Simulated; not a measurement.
# Pt(100) / 1 layer LiF / Pt(100) under bias, part 2 of 2

Aim: the current through Pt(100) / 1 layer LiF / Pt(100) against voltage, with the density solved under bias.

unnamed code; plane-wave DFT, PBE+D3(BJ), PAW files; relaxation of a short slab with its lowest layers held; PAW set soft_1 (the session's first sound run).

So far. Step 2 (Relaxing the junction's middle): The largest force component on a free atom ends at 0.011 eV/Å, under the tolerance of 0.03, after 5 steps.

## (3) The bias sweep

Bulk layers are now laid under and over the relaxed middle, so that the leads repeat exactly. The density is solved on a 7×7 mesh with one point along the slab's normal, since vacuum closes the cell; the transmission takes a finer 20×20 mesh, because tunnelling weighs small parts of the zone. The current is taken at 300 K, and the energy step of 0.036 eV resolves that Fermi function; the density is filled with the wider smearing of 0.1 eV, which the coarser mesh needs. The outer part of each lead acts as a reservoir.

This step: plane-wave DFT, PBE, PAW files; density and current solved under bias between two reservoirs (Landauer), middle relaxed in a short slab, bulk layers laid on; PAW set soft_1.

System of this step: Pt(100) / 1 layer LiF / Pt(100). The cell holds 27 atoms: 25 Pt, 1 F and 1 Li. Cell: a = 2.773 Å, b = 2.773 Å, c = 64.375 Å, α = 90.0°, β = 90.0°, γ = 90.0°. It derives from LiF and Pt. Regions: left lead, 13 atoms (13 Pt); barrier, 2 atoms (1 F and 1 Li); right lead, 12 atoms (12 Pt). Vacuum lies along c.

input.yaml reads:

```yaml
crystal:
  lattice:
    - [2.7731313745, 0.0, 0.0]
    - [0.0, 2.7731313745, 0.0]
    - [0.0, 0.0, 64.3754388635]
  atoms:
    - { symbol: Pt, position: [0.0, 0.0, 0.1087371228] }
    - { symbol: Pt, position: [0.5, 0.5, 0.1391974977] }
    - { symbol: Pt, position: [0.0, 0.0, 0.1696578725] }
    - { symbol: Pt, position: [0.5, 0.5, 0.2001182474] }
    - { symbol: Pt, position: [0.0, 0.0, 0.2305786223] }
    - { symbol: Pt, position: [0.5, 0.5, 0.2610389971] }
    - { symbol: Pt, position: [0.0, 0.0, 0.291499372] }
    - { symbol: Pt, position: [0.5, 0.5, 0.3219597469] }
    - { symbol: Pt, position: [0.0, 0.0, 0.3524201217] }
    - { symbol: Pt, position: [0.5, 0.5, 0.3828804966] }
    - { symbol: Pt, position: [0.0, 0.0, 0.4133408715] }
    - { symbol: Pt, position: [0.5, 0.5, 0.4437129329] }
    - { symbol: Pt, position: [0.0, 0.0, 0.4741369824] }
    - { symbol: F, position: [0.0, 0.0, 0.5151102854] }
    - { symbol: Li, position: [0.5, 0.5, 0.5150985207] }
    - { symbol: Pt, position: [0.0, 0.0, 0.5562228778] }
    - { symbol: Pt, position: [0.5, 0.5, 0.5866591285] }
    - { symbol: Pt, position: [0.0, 0.0, 0.6171195034] }
    - { symbol: Pt, position: [0.5, 0.5, 0.6475798783] }
    - { symbol: Pt, position: [0.0, 0.0, 0.6780402531] }
    - { symbol: Pt, position: [0.5, 0.5, 0.708500628] }
    - { symbol: Pt, position: [0.0, 0.0, 0.7389610029] }
    - { symbol: Pt, position: [0.5, 0.5, 0.7694213777] }
    - { symbol: Pt, position: [0.0, 0.0, 0.7998817526] }
    - { symbol: Pt, position: [0.5, 0.5, 0.8303421275] }
    - { symbol: Pt, position: [0.0, 0.0, 0.8608025023] }
    - { symbol: Pt, position: [0.5, 0.5, 0.8912628772] }
kpoints:
  mp_grid: { grid: [7, 7, 1] }
hamiltonian:
  xc: pbe
  pseudopotentials: { kind: paw, paw: { folder: soft_1 } }
scf:
  occupations: { method: fermi_dirac, width: 0.1 }
  max_iter: 80
output:
  current_voltage:
    leads: [[4, 6], [21, 23]]
    bias: [0.25, 0.5, 1.0]
    kmesh: [20, 20]
    de: 0.036
    electrode_ends: [12, 15]
  write_potential: true
  write_density: true
  volumetric_format: npy
  elf: true
```

The run is started by

```sh
dft run input.yaml --threads 4 --pin off --max-ram 15360MiB --backend cpu --events-out ev --progress --plain --runs-dir out
```

Numbers of over 12 decimals in the logs are rounded to 6 here.

Output:

```text
[...]
Crystal: 27 atoms, lattice volume = 495.064 Å³
Basis set: ecut = 420 eV, 9875 PW (Γ)
Bands: 276, of which v1, the nominal top of the filled ones, is band 230 counted from 1 (229 counted from 0)
Symmetry: 8 space group operations
[...]
k-points: 10 of 49
[...]
SCF iter   1: F=—  HF=-314141.605255 eV  |F-HF|=—  |Δ(HF+E_count)|=         —  Δρ=8.49e-2  dr2=1.74e2  ethr=3.10e-3  ⟨swp⟩=6.1  Hψ=10170  notcnv=0  defer=76
[...]
SCF iter  14: F=-314130.450251 eV  HF=-314130.450251 eV  |F-HF|=5.52e-8  |Δ(HF+E_count)|=   1.16e-8  Δρ=1.68e-6  dr2=6.24e-8  ethr=2.17e-11  ⟨swp⟩=13.0  Hψ=9893  notcnv=0
SCF 1 converged in 14 iterations: F = -314130.450251 eV  dr2 = 6.24e-8
[...]
bias +0 V, iteration  1: dr2 2.59e-1 eV, mean Fermi level 16.8324 eV
bias +0 V, iteration  2: dr2 7.75e-3 eV, mean Fermi level 16.8297 eV
bias +0 V, iteration  3: dr2 4.54e-3 eV, mean Fermi level 16.8337 eV
bias +0 V, iteration  4: dr2 3.67e-4 eV, mean Fermi level 16.8331 eV
bias +0 V, iteration  5: dr2 7.74e-5 eV, mean Fermi level 16.8339 eV
bias +0 V, iteration  6: dr2 1.17e-5 eV, mean Fermi level 16.8336 eV
bias +0 V, iteration  7: dr2 3.80e-6 eV, mean Fermi level 16.8337 eV
bias +0 V, iteration  8: dr2 3.74e-7 eV, mean Fermi level 16.8335 eV
bias +0 V, iteration  9: dr2 7.77e-8 eV, mean Fermi level 16.8336 eV
bias +0.25 V, iteration  1: dr2 5.62e2 eV, mean Fermi level 16.8358 eV
bias +0.25 V, iteration  2: dr2 7.18e1 eV, mean Fermi level 16.8309 eV
bias +0.25 V, iteration  3: dr2 1.25e-1 eV, mean Fermi level 16.8297 eV
bias +0.25 V, iteration  4: dr2 2.43e-3 eV, mean Fermi level 16.8293 eV
bias +0.25 V, iteration  5: dr2 1.29e-4 eV, mean Fermi level 16.8295 eV
bias +0.25 V, iteration  6: dr2 3.44e-5 eV, mean Fermi level 16.8291 eV
bias +0.25 V, iteration  7: dr2 1.10e-5 eV, mean Fermi level 16.8293 eV
bias +0.25 V, iteration  8: dr2 1.77e-6 eV, mean Fermi level 16.8293 eV
bias +0.25 V, iteration  9: dr2 7.20e-7 eV, mean Fermi level 16.8293 eV
bias +0.25 V, iteration 10: dr2 6.17e-8 eV, mean Fermi level 16.8293 eV
bias +0.5 V, iteration  1: dr2 3.43e-1 eV, mean Fermi level 16.8254 eV
bias +0.5 V, iteration  2: dr2 2.10e-2 eV, mean Fermi level 16.8249 eV
bias +0.5 V, iteration  3: dr2 1.09e-3 eV, mean Fermi level 16.8253 eV
bias +0.5 V, iteration  4: dr2 3.17e-4 eV, mean Fermi level 16.8252 eV
bias +0.5 V, iteration  5: dr2 1.94e-5 eV, mean Fermi level 16.8254 eV
bias +0.5 V, iteration  6: dr2 1.21e-6 eV, mean Fermi level 16.8254 eV
bias +0.5 V, iteration  7: dr2 3.72e-7 eV, mean Fermi level 16.8254 eV
bias +0.5 V, iteration  8: dr2 6.13e-8 eV, mean Fermi level 16.8254 eV
bias +1 V, iteration  1: dr2 2.13e0 eV, mean Fermi level 16.8234 eV
bias +1 V, iteration  2: dr2 7.52e-1 eV, mean Fermi level 16.8217 eV
bias +1 V, iteration  3: dr2 1.01e-1 eV, mean Fermi level 16.8237 eV
bias +1 V, iteration  4: dr2 3.74e-2 eV, mean Fermi level 16.8222 eV
bias +1 V, iteration  5: dr2 1.21e-3 eV, mean Fermi level 16.8231 eV
bias +1 V, iteration  6: dr2 1.51e-3 eV, mean Fermi level 16.8224 eV
bias +1 V, iteration  7: dr2 2.97e-4 eV, mean Fermi level 16.8227 eV
bias +1 V, iteration  8: dr2 2.02e-5 eV, mean Fermi level 16.8227 eV
bias +1 V, iteration  9: dr2 2.09e-6 eV, mean Fermi level 16.8227 eV
bias +1 V, iteration 10: dr2 1.57e-6 eV, mean Fermi level 16.8227 eV
bias +1 V, iteration 11: dr2 2.01e-7 eV, mean Fermi level 16.8227 eV
bias +1 V, iteration 12: dr2 2.23e-7 eV, mean Fermi level 16.8227 eV
bias +1 V, iteration 13: dr2 1.50e-8 eV, mean Fermi level 16.8227 eV
transmission: 291 of 2904 steps passed
transmission: 586 of 2904 steps passed
[...]
transmission: 2904 of 2904 steps passed
[...]
SCF converged after 14 iterations
Free energy (F): -314130.450251 eV
[...]
Internal energy: -314129.031624 eV  (E = F + TS)
E sigma→0 (E₀):  -314129.740938 eV
Entropy (-TS):   -1.418627 eV (-52.542 meV/atom)
Fermi energy:    16.826751 eV
[...]
--- Band table (eV; the first three rows and the last of 10) ---
  k-point 0: bands = [... 226 lower, 16.3595, 16.3595, 16.3874, 16.4433, 16.5748, 16.6075, 16.6183, 16.7000, ... 42 higher]
  k-point 1: bands = [... 226 lower, 16.0940, 16.1223, 16.2290, 16.2679, 16.3539, 16.4214, 16.4721, 16.5454, ... 42 higher]
  k-point 2: bands = [... 226 lower, 16.1866, 16.3291, 16.4496, 16.5032, 16.5273, 16.5650, 16.6070, 16.7075, ... 42 higher]
  k-point 9: bands = [... 226 lower, 17.3951, 17.3959, 17.4524, 17.4535, 17.7624, 17.8079, 18.6170, 18.7322, ... 42 higher]
--- Current–voltage curve ---
  leads      : [4, 6] from 7.00 to 30.52 and [21, 23] from 35.81 to 57.38 Å, reservoirs outside 21.97 and 43.65
  electrodes : end at 30.52 and 35.81 Å
  density    : 296 bands, filled at a thermal energy of 1.000e-1 eV; current at 300 K
  bias (V)   current (A)   every other point   every other energy   edges, levels   drop (V)   electrons moved   misfit (meV)   iterations
        +0      0.0000e0            0.0000e0             0.0000e0        0.0000e0     +0.000            0.00e0           60.5   9
     +0.25     4.5631e-6           4.7984e-6            4.5613e-6       4.0446e-8     +0.229           3.32e-3           62.8   10
      +0.5     9.1721e-6           9.2956e-6            9.1700e-6       9.4440e-8     +0.467           6.73e-3           63.3   8
        +1     1.6824e-5           1.6844e-5            1.6826e-5       9.5346e-8     +0.924           1.19e-2           73.4   13
  At 0 V the conductance is 2.2090e-5 S, 2.8725e14 S/m².
```

Wall time 21 min (4 threads of Arm Neoverse V2, shared host); peak memory 3.9 GiB; 59 min of CPU time.

In the SCF lines HF is the Harris–Foulkes energy and dr2 the Hartree energy of the density residual, in eV; the loop may stop once dr2 is under the threshold and the program's other checks hold. Hψ counts applications of the Hamiltonian.

Numbers from this step:

```yaml
free_energy: -314130.4503 eV
energy_at_zero_smearing: -314129.7409 eV
fermi_energy: 16.83 eV
conductance_at_0_v: 2.87e14 S/m²
conductance_at_0_v_per_cell: 0.2851 G₀
current_at_0p25_v: 4.56e-6 A
voltage_drop_at_0p25_v: 0.2289 V
current_at_0p5_v: 9.17e-6 A
voltage_drop_at_0p5_v: 0.4667 V
current_at_1_v: 1.68e-5 A
voltage_drop_at_1_v: 0.9237 V
cell_area: 7.690 Å²
i_v_at_the_lowest_positive_bias_per_cell: 0.2356 G₀
```

Cell area 7.690 Å². Current through one cell, I against bias:

| bias (V) | current through one cell, I (μA) |
| --- | --- |
| 0.000 | 0 |
| 0.250 | 4.56 |
| 0.500 | 9.17 |
| 1.000 | 16.8 |

Curves for up to five of the biases; the window between the two Fermi levels is ±V/2. Transmission per spin, zone mean against energy, zero at the mean Fermi level; read off at these points:

| energy (eV) | 0 V | 0.25 V | 0.5 V | 1 V |
| --- | --- | --- | --- | --- |
| -0.792 | - | - | - | 0.262 |
| -0.720 | - | - | - | 0.266 |
| -0.648 | - | - | - | 0.319 |
| -0.612 | - | - | - | 0.310 |
| -0.540 | - | - | 0.382 | 0.298 |
| -0.468 | - | - | 0.382 | 0.297 |
| -0.396 | - | 0.403 | 0.347 | 0.275 |
| -0.360 | - | 0.414 | 0.356 | 0.258 |
| -0.288 | 0.440 | 0.426 | 0.331 | 0.276 |
| -0.216 | 0.404 | 0.379 | 0.327 | 0.267 |
| -0.144 | 0.385 | 0.325 | 0.262 | 0.261 |
| -0.108 | 0.360 | 0.291 | 0.264 | 0.214 |
| -0.036 | 0.303 | 0.234 | 0.252 | 0.204 |
| 0.000 | 0.290 | 0.216 | 0.255 | 0.203 |
| 0.036 | 0.257 | 0.203 | 0.228 | 0.207 |
| 0.108 | 0.201 | 0.203 | 0.198 | 0.196 |
| 0.144 | 0.199 | 0.197 | 0.180 | 0.193 |
| 0.216 | 0.192 | 0.179 | 0.167 | 0.185 |
| 0.288 | 0.184 | 0.159 | 0.164 | 0.175 |
| 0.360 | - | 0.155 | 0.156 | 0.158 |
| 0.396 | - | 0.154 | 0.150 | 0.160 |
| 0.468 | - | - | 0.148 | 0.145 |
| 0.540 | - | - | 0.145 | 0.140 |
| 0.612 | - | - | - | 0.132 |
| 0.648 | - | - | - | 0.134 |
| 0.720 | - | - | - | 0.130 |
| 0.792 | - | - | - | 0.116 |

Open channels of the leads at 0 V, zone mean against energy, zero at the Fermi level:

| energy (eV) | channels left | channels right |
| --- | --- | --- |
| -0.288 | 2.34 | 2.32 |
| -0.252 | 2.35 | 2.34 |
| -0.216 | 2.43 | 2.44 |
| -0.180 | 2.44 | 2.44 |
| -0.144 | 2.34 | 2.34 |
| -0.108 | 2.32 | 2.31 |
| -0.072 | 2.26 | 2.26 |
| -0.036 | 2.02 | 2.03 |
| 0.000 | 1.90 | 1.92 |
| 0.036 | 1.81 | 1.81 |
| 0.072 | 1.67 | 1.71 |
| 0.108 | 1.58 | 1.61 |
| 0.144 | 1.49 | 1.49 |
| 0.180 | 1.35 | 1.37 |
| 0.216 | 1.34 | 1.34 |
| 0.252 | 1.31 | 1.30 |
| 0.288 | 1.16 | 1.18 |

The Hartree potential energy less that at 0 V, planar mean by z:

| z (Å) | 0.25 V (eV) | 0.5 V (eV) | 1 V (eV) |
| --- | --- | --- | --- |
| 0.0 | -0.00345 | -0.00606 | -0.00612 |
| 2.5 | 0.0534 | 0.107 | 0.220 |
| 5.0 | 0.108 | 0.216 | 0.438 |
| 7.5 | 0.121 | 0.241 | 0.488 |
| 10.0 | 0.121 | 0.241 | 0.488 |
| 12.5 | 0.120 | 0.240 | 0.486 |
| 15.0 | 0.118 | 0.237 | 0.481 |
| 17.5 | 0.114 | 0.229 | 0.465 |
| 20.0 | 0.109 | 0.223 | 0.452 |
| 22.5 | 0.113 | 0.230 | 0.458 |
| 25.0 | 0.111 | 0.226 | 0.452 |
| 27.5 | 0.107 | 0.222 | 0.430 |
| 30.0 | 0.107 | 0.219 | 0.376 |
| 32.5 | 0.0336 | 0.0626 | 0.0731 |
| 35.0 | -0.103 | -0.217 | -0.428 |
| 37.5 | -0.116 | -0.238 | -0.459 |
| 40.0 | -0.117 | -0.241 | -0.468 |
| 42.5 | -0.118 | -0.239 | -0.467 |
| 45.0 | -0.119 | -0.242 | -0.478 |
| 47.5 | -0.124 | -0.250 | -0.497 |
| 50.0 | -0.127 | -0.253 | -0.500 |
| 52.5 | -0.127 | -0.254 | -0.504 |
| 55.0 | -0.129 | -0.258 | -0.510 |
| 57.5 | -0.129 | -0.258 | -0.511 |
| 60.0 | -0.102 | -0.203 | -0.401 |
| 62.5 | -0.0461 | -0.0907 | -0.176 |

Valence density in the ca plane at fractional y = 0.000, with atoms of Pt and F within 0.2 Å of it. It is the smooth field of the valence electrons, not physical close to the nuclei.

Ten even steps from '0' (0 e/Å³) to '9' (11 e/Å³), each cell a mean:
```
00000048841000001587300016610002785100000037
00000013310000000243100001100001342000000013
00000000000000000000000000000000000000000000
00000000000000000000000000000000000000000000
00000000000000000000000000000000000000000000
00000012210000000122000000000000121000000002
00000036630000001465200013410002564100000026
00000159951000001698400029920003896200000149
```
Columns run along c (16.0 Å, from fractional 0.37 to 0.62 of the cell), rows up along a (2.8 Å). Atoms in or near the plane, at fractional coordinates: Pt at (0.41, 0.00), Pt at (0.47, 0.00), F at (0.52, 0.00), Pt at (0.56, 0.00), Pt at (0.62, 0.00).

Electrostatic potential energy in the ca plane at fractional y = 0.000, with atoms of Pt and F within 0.2 Å of it. With pseudopotentials it is smooth inside the atoms' cores, unlike the true potential.

Values in eV, 5 rows by 16 columns, each cell a mean:
```
 12 -44 -12  19   9 -46  -6  11 -10  17 -34 -24  18  15 -39 -20
 17  -1  11  17  16  -1  14  20  18  20   4   7  17  17   2   9
 17  14  17  16  18  14  18  20  20  20  16  16  17  17  15  16
 16 -17   4  18  15 -19   8  19  12  19 -10  -4  18  17 -14  -1
 10 -50 -17  19   6 -51 -11   7 -19  17 -41 -31  19  14 -45 -26
```
Columns run along c (16.0 Å, from fractional 0.39 to 0.64 of the cell; values clipped at the 3rd and 97th percentile), rows up along a (2.8 Å). Atoms in or near the plane, at fractional coordinates: Pt at (0.41, 0.00), Pt at (0.47, 0.00), F at (0.52, 0.00), Pt at (0.56, 0.00), Pt at (0.62, 0.00).

ELF in the ca plane at fractional y = 0.000, with atoms of Pt and F within 0.2 Å of it. It is the smooth field of the valence electrons, not physical close to the nuclei.

Ten even steps from '0' (0.04) to '9' (0.78), each cell a mean:
```
21112467764211135677630499994136777532112467
22222356653222223566530279982024665422222346
22222234432222222334320035530023433222222233
23332223322233322233320000000023332222332223
22322223322223222233320012210023332222322223
22222245542222223455420168961024554322222235
22112466764211224666630399993135666532112366
21112577775211135777641497795136777531112477
```
Columns run along c (16.0 Å, from fractional 0.37 to 0.62 of the cell), rows up along a (2.8 Å). Atoms in or near the plane, at fractional coordinates: Pt at (0.41, 0.00), Pt at (0.47, 0.00), F at (0.52, 0.00), Pt at (0.56, 0.00), Pt at (0.62, 0.00).

The biased cycles converged, and the potential of a lead differs from one period to the next by at most 73 meV, more than the few hundredths of an eV wanted.

By hand: at 1 V the transmission averages 0.217 per spin between −V/2 and V/2, so I ≈ G0 T V = 7.748×10⁻⁵ S × 0.217 × 1 V = 1.7e-5 A, against 1.7e-5 A from the program's sum.

## (4) Differences of the sweep

This step: plane-wave DFT, PBE, PAW files; density and current solved under bias between two reservoirs (Landauer), differences of the sweep; PAW set soft_1.

dI/dV by differences against bias:

| bias (V) | dI/dV by differences (G0 a cell) |
| --- | --- |
| 0.125 | 0.236 |
| 0.375 | 0.238 |
| 0.750 | 0.198 |

## (5) What came out

| Property | Result |
| --- | --- |
| conductance at 0 V | 2.9e14 S/m² |
| current density at 0.25 V | 5.93e13 A/m² |
| current density at 0.5 V | 1.19e14 A/m² |
| current density at 1 V | 2.19e14 A/m² |
| voltage drop at 1 V | 0.924 V |

In words: The junction passes 2.2e14 A/m² at 1 V and has a conductance of 2.9e14 S/m² at 0 V. With 0.29 G0 per surface cell the junction lies between tunnelling and contact. 92.4 % of the bias falls between the cuts in the two leads at 1 V, the rest at the reservoirs. I/V changes by a factor of 0.92 from 0.25 to 1 V: the curve is close to linear between these voltages. The leads' potential fails to repeat by up to 73 meV, more than the few hundredths of an eV wanted. On every other k-point the current differs by up to 5.2 % (at 0.25 V), a sign, though no proof, that the mesh serves. So thin a layer is no tunnel barrier yet. Spin-orbit coupling is left out, which matters for Pt. The LiF is strained by -2.6 % in plane.

[Logs are printed without paths, hosts, clocks, repeated set-up lines and the standing remarks that a program may print on its own settings, such as how far it seeks lower states.]

[Hosts, paths, dates, database ids (printed as entryN), source tags and the programs' standing remarks are cut or masked in the printed files.]
